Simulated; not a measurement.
# TiS2 monolayer (1T): modes against uniaxial strain along the armchair direction, normal to a, with the width clamped, part 3 of 3

Wanted: the shifts of the zone-centre modes of TiS2 monolayer (1T) with strain.

DFT LDA, scalar-relativistic, plane waves, PAW; PAW set soft_1.

So far, highest optical mode at the zone centre (no LO-TO term) (cm⁻¹): step 4 (zone-centre response at rest) 389; step 6 (strain 5 %) 368.

### 7. A member of the series: uniaxial strain of -3 % along the armchair direction, normal to a, with the width clamped (continued)

Step by step:

| step | energy less that of the first step (eV) | largest force component (eV/Å) |
| --- | --- | --- |
| 1 | 0.0000 | 0.1081 |
| 2 | -0.0010 | 0.0152 |
| 3 | -0.0010 | 0.0050 |
| 4 | -0.0010 | 0.0000 |

The run keeps the 4 symmetry operations that it works with, so distortions that break them were not tested.

The relaxed structure:

```xyz
3
Lattice="3.3201 0.0000 0.0000 -1.6600 2.7890 0.0000 0.0000 0.0000 29.5040" Properties=species:S:1:pos:R:3
Ti    0.0000    0.0000   10.0000
S     0.0000    1.8732   11.4385
S     1.6600    0.9158    8.5615
```

This step gave:

- area per atom: 3.087 Å²

The largest force component left is 0.0089 meV/Å.

### 8. Modes of this member: uniaxial strain of -3 % along the armchair direction, normal to a, with the width clamped

The zone-centre modes follow for uniaxial strain of -3 % along the armchair direction, normal to a, with the width clamped.

input.yaml reads:

```yaml
crystal:
  lattice:
    - [3.3200996716, 0.0, 0.0]
    - [-1.6600498358, 2.7890319389, 0.0]
    - [0.0, 0.0, 29.504]
  atoms:
    - { symbol: Ti, position: [0.0, 0.0, 0.3389370933] }
    - { symbol: S, position: [0.3358140901, 0.6716281802, 0.387693561] }
    - { symbol: S, position: [0.6641859099, 0.3283718198, 0.2901806256] }
  periodic: [true, true, false]
kpoints:
  mp_grid: { grid: [15, 15, 1] }
hamiltonian:
  xc: lda
  pseudopotentials: { kind: paw, paw: { folder: soft_1 }, xc_functional: pbe }
scf:
  occupations: { method: methfessel_paxton, width: 0.2 }
output:
  eigenvalues: true
phonons:
  method: dfpt
```

On the command line:

```
dft run input.yaml --threads 4 --pin off --max-ram 16384MiB --backend cpu --events-out ev --progress --plain --runs-dir out
```

Numbers of over 12 decimals in the logs are rounded to 6 here.

Output:

```text
[...]
Crystal: 3 atoms, lattice volume = 273.203 Å³
Basis set: ecut = 420 eV, 5435 PW (Γ), exchange–correlation on 48×48×400 points (8 copies of the dense FFT grid, shifted against one another)
Bands: 16, of which v1, the nominal top of the filled ones, is band 12 counted from 1 (11 counted from 0)
Symmetry: 4 space group operations
[...]
k-point 2: bands = [... 8 lower, -8.5272, -7.0664, -6.9467, -6.5104, -5.1293, -4.5387, -4.3973, -2.4658]
  k-point 63: bands = [... 8 lower, -9.0344, -8.8151, -8.5318, -7.6310, -4.7817, -4.2358, -3.8275, -2.7879]
[...]
ASR residual: 2.363e-5 → 0.000e0 eV/Å²; symmetrization residual: 5.975e-6 eV/Å²
[...]
ASR residual per site (eV/Å²): 1.44e-5 2.36e-5 1.24e-5
  Γ frequencies (cm⁻¹): 0.00 0.00 0.00 162.47 180.36 243.97 245.80 337.63 400.65
[...]
[key lines of the parts left out:]
SCF converged after 12 iterations
Free energy (F): -4193.289990 eV
Fermi energy:    -5.917647 eV
```

Run time: 85 s. Hardware: 4 threads of Arm Neoverse V1, shared host; peak memory 1.2 GiB.

Numbers from this step:

- sum-rule residual before enforcement: 2.36e-5 eV/Å²
- highest optical mode at the zone centre (no LO-TO term): 400.6 cm⁻¹
- lowest optical zone-centre mode: 162.5 cm⁻¹

Patterns of degenerate modes are one choice out of their space. The modes at Γ (shares of kinetic energy by element, %):

| mode | frequency (cm⁻¹) | symmetry | Ti % | S % |
| --- | --- | --- | --- | --- |
| 1 | 0.0 | acoustic | 43 | 57 |
| 2 | 0.0 | acoustic | 43 | 57 |
| 3 | 0.0 | acoustic | 43 | 57 |
| 4 | 162.5 | Bu | 57 | 43 |
| 5 | 180.4 | Au | 57 | 43 |
| 6 | 244.0 | Bg | 0 | 100 |
| 7 | 245.8 | Ag | 0 | 100 |
| 8 | 337.6 | Ag | 0 | 100 |
| 9 | 400.6 | Bu | 57 | 43 |

The lowest optical mode is real, 162 cm⁻¹, and the highest lies at 400.6 cm⁻¹.

Between step 4 and this run (strain -3 %) the value for the highest optical mode at the zone centre (no LO-TO term) moves from 389 cm⁻¹ to 401 cm⁻¹ (+3 %).

### 9. The series together

The members are set side by side, also those not shown above.

Energies are extrapolated to zero smearing, and E0 is that at rest; the cell is clamped and the atoms are relaxed; all runs use 15×15×1 k points and Methfessel-Paxton smearing of 0.2 eV. State of the crystal along the series:

| strain (%) | E - E0 (meV/atom) |
| --- | --- |
| -3 | 7.486 |
| -2 | 3.371 |
| -1 | 0.8784 |
| 0 | 0 |
| 1 | 0.7592 |
| 2 | 3.157 |
| 3 | 7.091 |
| 4 | 12.44 |
| 5 | 19.15 |

Optical modes are counted from below at rest and tracked from member to member by their patterns, and modes that stay within 0.3 cm⁻¹ of each other stand once; labels, where given, are those at rest, then, where named, those of the strained cell; the cell is clamped and the atoms are relaxed; all runs use 15×15×1 k points and Methfessel-Paxton smearing of 0.2 eV. Optical modes along the series:

| strain (%) | optical mode 1 Eu to Au single part (cm⁻¹) | optical mode 2 Eu to Bu single part (cm⁻¹) | optical mode 3 Eg to Ag single part (cm⁻¹) | optical mode 4 Eg to Bg single part (cm⁻¹) | optical mode 5 A1g to Ag (cm⁻¹) | optical mode 6 A2u to Bu (cm⁻¹) |
| --- | --- | --- | --- | --- | --- | --- |
| -3 | 180.4 | 162.5 | 245.8 | 244 | 337.6 | 400.6 |
| -2 | 180 | 166.1 | 246.3 | 244.8 | 335.4 | 397 |
| -1 | 179.5 | 172.3 | 246.5 | 245.6 | 333.9 | 393.2 |
| 0 | 179 | 179 | 246.4 | 246.4 | 333.2 | 389.2 |
| 1 | 177.9 | 182.7 | 245.8 | 246.9 | 332.6 | 385 |
| 2 | 173.6 | 179 | 245 | 247.3 | 331 | 380.7 |
| 3 | 165.8 | 168.7 | 243.9 | 247.6 | 328.7 | 376.5 |
| 4 | 156.6 | 156.8 | 242.8 | 248 | 326.6 | 372.2 |
| 5 | 146.8 | 147.5 | 241.5 | 248.3 | 324.6 | 368 |

Value and slope at zero strain of a cubic (a lower polynomial where under five rows exist) through the rows within 2 % of rest. Slopes at rest:

| mode | frequency (cm⁻¹) | shift per percent of strain (cm⁻¹) |
| --- | --- | --- |
| optical mode 1 Eu to Au single part | 179.2 | -0.56 |
| optical mode 2 Eu to Bu single part | 179.1 | 5.84 |
| optical mode 3 Eg to Ag single part | 246.4 | -0.35 |
| optical mode 4 Eg to Bg single part | 246.4 | 0.67 |
| optical mode 5 A1g to Ag | 333.2 | -0.55 |
| optical mode 6 A2u to Bu | 389.2 | -4.12 |

### 10. What came out

| Item | Value |
| --- | --- |
| members | 9 |
| highest optical mode at the zone centre (no LO-TO term), at rest | 389.2 cm⁻¹ |
| optical mode 3 Eg to Ag single part, shift per percent | -0.35 cm⁻¹ |
| optical mode 4 Eg to Bg single part, shift per percent | 0.67 cm⁻¹ |
| optical mode 5 A1g to Ag, shift per percent | -0.55 cm⁻¹ |
| optical mode 6 A2u to Bu, shift per percent | -4.12 cm⁻¹ |

In words: The strain lowers the symmetry: the level at 246.4 cm⁻¹ splits, into 241.5 and 248.3 cm⁻¹ at +5 %. Within 2 % of rest several modes bend away from a straight line, so single slopes hold only near rest. The width is clamped, so the contraction across the strain that a free sheet shows is left out. These are harmonic frequencies at zero temperature: anharmonic shifts, linewidths and thermal expansion are left out. With no gap, or one that is small against the smearing, the frequencies hang on the k mesh and the smearing, most of all near Kohn anomalies. A semilocal functional can close a gap that the real compound would have, so the metallic treatment may be an artefact of the level. The starting cell was built on a prototype and not taken from a measurement. The PAW files were made for PBE; the program adapts parts of them to the functional of the run, but their partial waves stay those of PBE, an approximation that was not tested in this session. Only the zone centre was solved, so an instability at another wavevector cannot show here.

[Logs are printed without paths, hosts, clocks, repeated set-up lines and the standing remarks that a program may print on its own settings, such as how far it seeks lower states.]

[Hosts, paths, dates, database ids (printed as entryN), source tags and the programs' standing remarks are cut or masked in the printed files.]
